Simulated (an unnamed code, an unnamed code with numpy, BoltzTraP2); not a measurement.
# NaLiH2 (invented, CuAu-ordered zincblende type): deformation potentials from strained cells

Wanted: volume and shear deformation potentials of NaLiH2 (invented, CuAu-ordered zincblende type), with elastic constants from the same runs. The cell was relaxed beforehand at this level; its volume lies 11.9 % under that of the starting entry.

Calculated with the unnamed code; DFT PBE, scalar-relativistic, plane waves, PAW.

Report form: the programs' logs are mostly left out.

## Step 1: Set-up

The structure is tetragonal, space group P-4m2 (No. 115). The conventional cell has a = 3.373 Å, b = 3.373 Å, c = 4.764 Å, α = 90.00°, β = 90.00°, γ = 90.00°. Nearest to Li lie 4 H at 1.95 Å. Nearest to Na lie 4 H at 2.19 Å. Nearest to H lie 2 Li at 1.95 Å and 2 Na at 2.19 Å. Farther neighbours are not listed.

## Step 2: Tight relaxation

The runs that follow take small differences, which need a base closer to rest than an ordinary relaxation gives.

input.yaml reads:

```yaml
crystal:
  lattice:
    - [3.3731129512, 0.0, 0.0]
    - [0.0, 3.3731129512, 0.0]
    - [0.0, 0.0, 4.7639117055]
  atoms:
    - { symbol: Li, position: [0.0, 0.0, 0.0] }
    - { symbol: Na, position: [0.5, 0.5, 0.5] }
    - { symbol: H, position: [0.0, 0.5, 0.2052573455] }
    - { symbol: H, position: [0.5, 0.0, 0.7947426545] }
kpoints:
  mp_grid: { grid: [8, 8, 6] }
hamiltonian:
  xc: pbe
scf:
  occupations: { method: fixed }
output:
  forces: true
  stress: true
  eigenvalues: true
relax:
  adjacent_minimum: "off"
  f_tol: 0.001
  max_steps: 60
  cell: { stress_tol: 0.01 }
```

Run with:

```bash
$ dft run input.yaml --threads 2 --pin off --max-ram 5120MiB --backend cpu --events-out ev --progress --plain --runs-dir out
```

It took 9.4 s on 2 threads of Arm Neoverse V2, shared host; peak memory 0.34 GiB.

Step by step:

| step | energy less that of the first step (eV) | largest force component (eV/Å) | pressure (GPa) | volume (Å³) |
| --- | --- | --- | --- | --- |
| 1 | 0.0000 | 0.0000 | -0.03 | 54.20 |
| 2 | 0.0000 | 0.0012 | 0.00 | 54.14 |
| 3 | 0.0000 | 0.0017 | 0.00 | 54.12 |
| 4 | 0.0000 | 0.0002 | 0.00 | 54.12 |
| 5 | 0.0000 | 0.0002 | 0.00 | 54.13 |
| 6 | 0.0000 | 0.0003 | 0.00 | 54.13 |
| 7* | 0.0000 | 0.0003 | 0.00 | 54.13 |

Relaxation steps marked * repeat the geometry before them on a plane-wave basis chosen anew for their cell, so energy and pressure can jump there.

The run keeps the 8 symmetry operations that it works with, so distortions that break them were not tested.

| conventional cell, symmetrised | before | after | change |
| --- | --- | --- | --- |
| a (Å) | 3.373 | 3.374 | +0.0 % |
| b (Å) | 3.373 | 3.374 | +0.0 % |
| c (Å) | 4.764 | 4.756 | -0.2 % |
| volume (Å³/atom) | 13.55 | 13.53 | -0.1 % |

Final coordinates:

```cif
data_structure
_symmetry_space_group_name_H-M 'P 1'
_symmetry_Int_Tables_number 1
_cell_length_a 3.3735
_cell_length_b 3.3735
_cell_length_c 4.7563
_cell_angle_alpha 90.000
_cell_angle_beta 90.000
_cell_angle_gamma 90.000
_cell_volume 54.13
loop_
_atom_site_label
_atom_site_type_symbol
_atom_site_fract_x
_atom_site_fract_y
_atom_site_fract_z
_atom_site_occupancy
Li1 Li 0.00000 0.00000 0.00000 1
Na2 Na 0.50000 0.50000 0.50000 1
H3 H 0.00000 0.50000 0.20515 1
H4 H 0.50000 0.00000 0.79485 1
```

This step gave:

```yaml
free_energy: -1723.7605 eV
pressure: -2.85e-4 GPa
energy_per_atom: -430.9401 eV
volume_per_atom: 13.53 Å³
vbm_k: 0.25, 0.25, 0
cbm_k: 0, -0.5, -0.5
gap_on_the_ground_state_mesh: 3.617 eV
direct_gap_on_the_ground_state_mesh: 4.368 eV
```

The cell shrank by 0.1 % in volume.

## Step 3: Effective masses

Central differences along 13 directions give the curvature at each extremum. Two step lengths are used, which the caption names.

input.yaml reads:

```yaml
crystal:
  lattice:
    - [3.373541959, 0.0, 0.0]
    - [0.0, 3.373541959, 0.0]
    - [0.0, 0.0, 4.7562576046]
  atoms:
    - { symbol: Li, position: [0.0, 0.0, 0.0] }
    - { symbol: Na, position: [0.5, 0.5, 0.5] }
    - { symbol: H, position: [0.0, 0.5, 0.2051501329] }
    - { symbol: H, position: [0.5, 0.0, 0.7948498671] }
kpoints:
  mp_grid: { grid: [8, 8, 6] }
hamiltonian:
  xc: pbe
scf:
  occupations: { method: gaussian, width: 0.01 }
  n_extra_bands: 10
output:
  eigenvalues: true
  eigenstates:
    kpoints:
      - [0.0, 0.451656008, -0.5]
      - [0.004295327, 0.451656008, -0.5]
      - [0.0, 0.455951335, -0.5]
      - [0.0, 0.451656008, -0.493944145]
      - [0.003037255, 0.454693263, -0.5]
      - [0.003037255, 0.448618753, -0.5]
      - [0.003037255, 0.451656008, -0.495717864]
      - [0.003037255, 0.451656008, -0.504282136]
      [... 151 more points cut here ...]
checkpoint:
  read: start.run
  write: ck
  compress: false
  write_wavefunctions: false
  write_every: 100000
```

Run time: 4.5 s. Hardware: 2 threads; peak memory 0.33 GiB.

This step gave:

| Property | Result |
| --- | --- |
| free energy | -1723.7604 eV |
| gap | 3.576 eV |
| least direct gap at the extrema | 4.363 eV |

Principal masses from central differences at 0.008 and 0.03 1/Å; none where several bands meet, where no mass tensor could be fitted or where the gap at the point is too small for a parabola. Band extrema:

| band | point | k1 | k2 | k3 | valleys in the zone | degeneracy | E - E_VBM (eV) | direct gap there (eV) | m1 (m_e) | m2 (m_e) | m3 (m_e) | DOS mass of one valley (m_e) | conductivity mass (m_e) | non-parabolicity (1/eV) |
| --- | --- | --- | --- | --- | --- | --- | --- | --- | --- | --- | --- | --- | --- | --- |
| conduction | (0,0.45,-0.5) | 0 | 0.4517 | -0.5 | 4 | 1 | 3.576 | 4.363 | 0.543 | 0.819 | 1.46 | 0.866 | 0.801 | - |
| valence | Γ-M 0.40 | 0.2001 | 0.2001 | 0 | 4 | 1 | 0 | 5.906 | 0.873 | 2.11 | 4.07 | 1.95 | 1.61 | - |
| valence | A | -0.5 | -0.5 | -0.5 | 1 | 2 | -0.1529 | 5.719 | - | - | - | - | - | - |

The refined gap is 3.576 eV, 41 meV under the value on the ground-state mesh, which misses an extremum.

## Step 4: Strained cell: uniform, +0.5 %

Uniform scaling of the cell gives the volume potentials and the stiffness against it.

The cell differs from the one that the last finished run ended in (a 3.374 → 3.390 Å, b 3.374 → 3.390 Å, c 4.756 → 4.780 Å).

input.yaml reads:

```yaml
crystal:
  lattice:
    - [3.3904096688, 0.0, 0.0]
    - [0.0, 3.3904096688, 0.0]
    - [0.0, 0.0, 4.7800388926]
  atoms:
    - { symbol: Li, position: [0.0, 0.0, 0.0] }
    - { symbol: Na, position: [0.5, 0.5, 0.5] }
    - { symbol: H, position: [0.0, 0.5, 0.2051501329] }
    - { symbol: H, position: [0.5, 0.0, 0.7948498671] }
kpoints:
  mp_grid: { grid: [6, 6, 4] }
hamiltonian:
  xc: pbe
scf:
  occupations: { method: gaussian, width: 0.01 }
  n_extra_bands: 7
output:
  forces: true
  stress: true
  eigenvalues: true
  eigenstates:
    kpoints:
      - [0.0, -0.451656008, 0.5]
      - [-0.451656008, 0.0, 0.5]
      - [-0.200127324, -0.200127324, 0.0]
      - [-0.200127324, 0.200127324, 0.0]
  write_potential: true
  volumetric_format: npy
relax:
  adjacent_minimum: "off"
  f_tol: 0.002
  max_steps: 30
```

Run time: 2.6 s. Hardware: 2 threads; peak memory 0.31 GiB; 4.9 s of CPU time.

Hardly anything moved in the relaxation; the energy changed by under 0.2 meV an atom.

A gap read on the k-mesh alone can miss the band edges.

From the run's Fermi level; bands 1 to 7 are filled. Levels at the listed points:

| k1 | k2 | k3 | band 5 (eV) | band 6 (eV) | band 7 (eV) | band 8 (eV) | band 9 (eV) | band 10 (eV) |
| --- | --- | --- | --- | --- | --- | --- | --- | --- |
| 0 | -0.4517 | 0.5 | -23.71 | -2.849 | -2.57 | 1.776 | 2.263 | 10.18 |
| -0.4517 | 0 | 0.5 | -23.71 | -2.849 | -2.57 | 1.776 | 2.263 | 10.18 |
| -0.2001 | -0.2001 | 0 | -23.71 | -4.29 | -1.792 | 4.091 | 4.293 | 6.339 |
| -0.2001 | 0.2001 | 0 | -23.71 | -4.29 | -1.792 | 4.091 | 4.293 | 6.339 |

The pressure is -0.31 GPa.

## Step 5: Strained cell: uniform, -0.5 %

The same strain reversed: the difference of the two runs gives the linear term.

The cell differs from the one that the last finished run ended in (a 3.390 → 3.357 Å, b 3.390 → 3.357 Å, c 4.780 → 4.732 Å).

input.yaml, as its differences from that of step 4:

```diff
@@ -2,5 +2,5 @@
   lattice:
-    - [3.3904096688, 0.0, 0.0]
-    - [0.0, 3.3904096688, 0.0]
-    - [0.0, 0.0, 4.7800388926]
+    - [3.3566742492, 0.0, 0.0]
+    - [0.0, 3.3566742492, 0.0]
+    - [0.0, 0.0, 4.7324763166]
   atoms:
```

The job ended after 2.6 s (2 threads; peak memory 0.31 GiB; 4.9 s of CPU time).

No atom moved by 0.005 Å in the relaxation.

From the run's Fermi level; bands 1 to 7 are filled. Levels at the listed points:

| k1 | k2 | k3 | band 5 (eV) | band 6 (eV) | band 7 (eV) | band 8 (eV) | band 9 (eV) | band 10 (eV) |
| --- | --- | --- | --- | --- | --- | --- | --- | --- |
| 0 | -0.4517 | 0.5 | -23.69 | -2.893 | -2.596 | 1.783 | 2.295 | 10.37 |
| -0.4517 | 0 | 0.5 | -23.69 | -2.893 | -2.596 | 1.783 | 2.295 | 10.37 |
| -0.2001 | -0.2001 | 0 | -23.69 | -4.364 | -1.8 | 4.128 | 4.337 | 6.469 |
| -0.2001 | 0.2001 | 0 | -23.69 | -4.364 | -1.8 | 4.128 | 4.337 | 6.469 |

The pressure is 0.33 GPa.

## Step 6: Strained cell: along x, +0.5 %

A stretch along x gives the potentials and stresses for that axis.

The cell differs from the one that the last finished run ended in (a 3.357 → 3.390 Å, b 3.357 → 3.374 Å, c 4.732 → 4.756 Å).

input.yaml, as its differences from that of step 5:

```diff
@@ -2,5 +2,5 @@
   lattice:
-    - [3.3566742492, 0.0, 0.0]
-    - [0.0, 3.3566742492, 0.0]
-    - [0.0, 0.0, 4.7324763166]
+    - [3.3904096688, 0.0, 0.0]
+    - [0.0, 3.373541959, 0.0]
+    - [0.0, 0.0, 4.7562576046]
   atoms:
```

Wall time 5 s (2 threads); peak memory 0.33 GiB; 9.7 s of CPU time.

Hardly anything moved in the relaxation; the energy changed by under 0.2 meV an atom.

From the run's Fermi level; bands 1 to 7 are filled. Levels at the listed points:

| k1 | k2 | k3 | band 5 (eV) | band 6 (eV) | band 7 (eV) | band 8 (eV) | band 9 (eV) | band 10 (eV) |
| --- | --- | --- | --- | --- | --- | --- | --- | --- |
| 0 | -0.4517 | 0.5 | -23.7 | -2.855 | -2.562 | 1.79 | 2.29 | 10.2 |
| -0.4517 | 0 | 0.5 | -23.7 | -2.868 | -2.589 | 1.77 | 2.264 | 10.26 |
| -0.2001 | -0.2001 | 0 | -23.7 | -4.313 | -1.788 | 4.114 | 4.311 | 6.38 |
| -0.2001 | 0.2001 | 0 | -23.7 | -4.313 | -1.788 | 4.114 | 4.311 | 6.38 |

## Step 7: Strained cell: along x, -0.5 %

The cell differs from the one that the last finished run ended in (a 3.390 → 3.357 Å).

input.yaml, as its differences from that of step 6:

```diff
@@ -2,3 +2,3 @@
   lattice:
-    - [3.3904096688, 0.0, 0.0]
+    - [3.3566742492, 0.0, 0.0]
     - [0.0, 3.373541959, 0.0]
```

It took 4.9 s on 2 threads; peak memory 0.33 GiB; 9.4 s of CPU time.

Hardly anything moved in the relaxation; the energy changed by under 0.2 meV an atom.

From the run's Fermi level; bands 1 to 7 are filled. Levels at the listed points:

| k1 | k2 | k3 | band 5 (eV) | band 6 (eV) | band 7 (eV) | band 8 (eV) | band 9 (eV) | band 10 (eV) |
| --- | --- | --- | --- | --- | --- | --- | --- | --- |
| 0 | -0.4517 | 0.5 | -23.69 | -2.877 | -2.594 | 1.779 | 2.278 | 10.31 |
| -0.4517 | 0 | 0.5 | -23.69 | -2.864 | -2.566 | 1.8 | 2.304 | 10.3 |
| -0.2001 | -0.2001 | 0 | -23.69 | -4.33 | -1.794 | 4.114 | 4.331 | 6.437 |
| -0.2001 | 0.2001 | 0 | -23.69 | -4.33 | -1.794 | 4.114 | 4.331 | 6.437 |

## Step 8: Strained cell: along z, +0.5 %

A stretch along z gives the potentials and stresses for that axis.

The cell differs from the one that the last finished run ended in (a 3.357 → 3.374 Å, c 4.756 → 4.780 Å).

input.yaml, as its differences from that of step 7:

```diff
@@ -2,5 +2,5 @@
   lattice:
-    - [3.3566742492, 0.0, 0.0]
+    - [3.373541959, 0.0, 0.0]
     - [0.0, 3.373541959, 0.0]
-    - [0.0, 0.0, 4.7562576046]
+    - [0.0, 0.0, 4.7800388926]
   atoms:
```

Elapsed: 2.6 s, on 2 threads; peak memory 0.31 GiB.

From the run's Fermi level; bands 1 to 7 are filled. Levels at the listed points:

| k1 | k2 | k3 | band 5 (eV) | band 6 (eV) | band 7 (eV) | band 8 (eV) | band 9 (eV) | band 10 (eV) |
| --- | --- | --- | --- | --- | --- | --- | --- | --- |
| 0 | -0.4517 | 0.5 | -23.7 | -2.859 | -2.575 | 1.786 | 2.277 | 10.23 |
| -0.4517 | 0 | 0.5 | -23.7 | -2.859 | -2.575 | 1.786 | 2.277 | 10.23 |
| -0.2001 | -0.2001 | 0 | -23.7 | -4.306 | -1.799 | 4.091 | 4.313 | 6.395 |
| -0.2001 | 0.2001 | 0 | -23.7 | -4.306 | -1.799 | 4.091 | 4.313 | 6.395 |

## Step 9: Strained cell: along z, -0.5 %

The opposite sign, so that central differences cancel the even orders.

The cell differs from the one that the last finished run ended in (c 4.780 → 4.732 Å).

input.yaml, as its differences from that of step 8:

```diff
@@ -4,3 +4,3 @@
     - [0.0, 3.373541959, 0.0]
-    - [0.0, 0.0, 4.7800388926]
+    - [0.0, 0.0, 4.7324763166]
   atoms:
```

Elapsed: 2.9 s, on 2 threads; peak memory 0.3 GiB.

From the run's Fermi level; bands 1 to 7 are filled. Levels at the listed points:

| k1 | k2 | k3 | band 5 (eV) | band 6 (eV) | band 7 (eV) | band 8 (eV) | band 9 (eV) | band 10 (eV) |
| --- | --- | --- | --- | --- | --- | --- | --- | --- |
| 0 | -0.4517 | 0.5 | -23.7 | -2.884 | -2.591 | 1.773 | 2.281 | 10.27 |
| -0.4517 | 0 | 0.5 | -23.7 | -2.884 | -2.591 | 1.773 | 2.281 | 10.27 |
| -0.2001 | -0.2001 | 0 | -23.7 | -4.347 | -1.794 | 4.128 | 4.317 | 6.412 |
| -0.2001 | 0.2001 | 0 | -23.7 | -4.347 | -1.794 | 4.128 | 4.317 | 6.412 |

## Step 10: Deformation potentials

Levels of different cells share no zero. Differences between bands need none; single edges are taken against the potential at the nuclei and a deep semicore band.

This step: DFT PBE, scalar-relativistic, plane waves, PAW (unnamed code with numpy post-processing).

Numbers from this step:

| Quantity | Value |
| --- | --- |
| modulus for uniform scaling (Voigt) | 21.2 GPa |
| conduction volume potential | 0.61 eV, from the deepest semicore band |
| valence volume potential | 1.11 eV, from the deepest semicore band |
| longitudinal constants | 39.9, 39.9, 26.2 GPa, along x, y and z of the run's Cartesian frame, ions relaxed |
| effective acoustic potentials | 1.95, 1.13 eV, electrons and holes, as the scattering model takes them: the volume part, with a shear part where a uniaxial potential or b and d were obtained; below cubic symmetry the r.m.s. over the strain directions that were run, each counted once |
| bulk modulus | 21.2 GPa |
| volume deformation potential of the gap | -0.499 eV, dE_gap/dlnV |
| pressure coefficient of the gap | 21.2 meV/GPa |

Central differences at +-0.005; hydro per unit volume strain; mean over a degenerate set; potential at the nuclei: smooth potential under a Gaussian of 0.2 Å, mean over atoms; neither reference gives absolute potentials. Deformation, by row:

| strain | band | point | kx (Å⁻¹) | ky (Å⁻¹) | kz (Å⁻¹) | dE/d(strain), from the electrostatic potential at the nuclei (eV) | the same from the deepest semicore band (eV) | lowest branch less the mean (eV) | highest branch less the mean (eV) |
| --- | --- | --- | --- | --- | --- | --- | --- | --- | --- |
| hydro | conduction | (0,0.45,-0.5) | 0 | -0.841 | -0.661 | 0.473 | 0.61 | - | - |
| hydro | valence | Γ-M 0.40 | -0.373 | -0.373 | 0 | 0.972 | 1.11 | - | - |
| xx | conduction | (0,0.45,-0.5) | 0 | -0.841 | -0.661 | 2.299 | 2.056 | - | - |
| xx | conduction | (0,0.45,-0.5) | -0.841 | 0 | -0.661 | -1.823 | -2.065 | - | - |
| xx | valence | Γ-M 0.40 | -0.373 | -0.373 | 0 | 1.84 | 1.597 | - | - |
| zz | conduction | (0,0.45,-0.5) | 0 | -0.841 | -0.661 | 0.946 | 1.829 | - | - |
| zz | valence | Γ-M 0.40 | -0.373 | -0.373 | 0 | -0.768 | 0.115 | - | - |

One per cent more volume, by uniform scaling, moves the gap of 3.58 eV by -5 meV.

## Step 11: Summary of results

```yaml
modulus_for_uniform_scaling_voigt: 21.2 GPa
conduction_volume_potential: 0.61 eV, from the deepest semicore band
valence_volume_potential: 1.11 eV, from the deepest semicore band
longitudinal_constants: 39.9, 39.9, 26.2 GPa, along x, y and z of the run's Cartesian frame, ions relaxed
effective_acoustic_potentials: 1.95, 1.13 eV, electrons and holes, as the scattering model takes them: the volume part, with a shear part where a uniaxial potential or b and d were obtained; below cubic symmetry the r.m.s. over the strain directions that were run, each counted once
bulk_modulus: 21.2 GPa
volume_deformation_potential_of_the_gap: -0.499 eV, dE_gap/dlnV
pressure_coefficient_of_the_gap: 21.2 meV/GPa
```

What this shows: The gap changes by -0.50 eV per unit of uniform volume strain, and by 21 meV per GPa of hydrostatic pressure. Uniform shrinking of the cell opens the gap. Pressure strains the axes unevenly, so the pressure coefficient follows from the strain along each axis and is not the volume potential over the bulk modulus. Differences between bands need no reference. Shifts of a single edge depend on the reference, and neither one used here is absolute. The structure was built on a prototype and is not known to exist; its stability against other structures was not tested. Below cubic symmetry pressure strains the axes unequally, so the pressure coefficient is built from the potentials along the axes and differs from −a/B.

[Launcher and loader lines and one remark on files are left out of these logs.]

[Logs are printed without paths, hosts, clocks, repeated set-up lines and the standing remarks that a program may print on its own settings, such as how far it seeks lower states.]

[Hosts, paths, dates, database ids (printed as entryN), source tags and the programs' standing remarks are cut or masked in the printed files.]
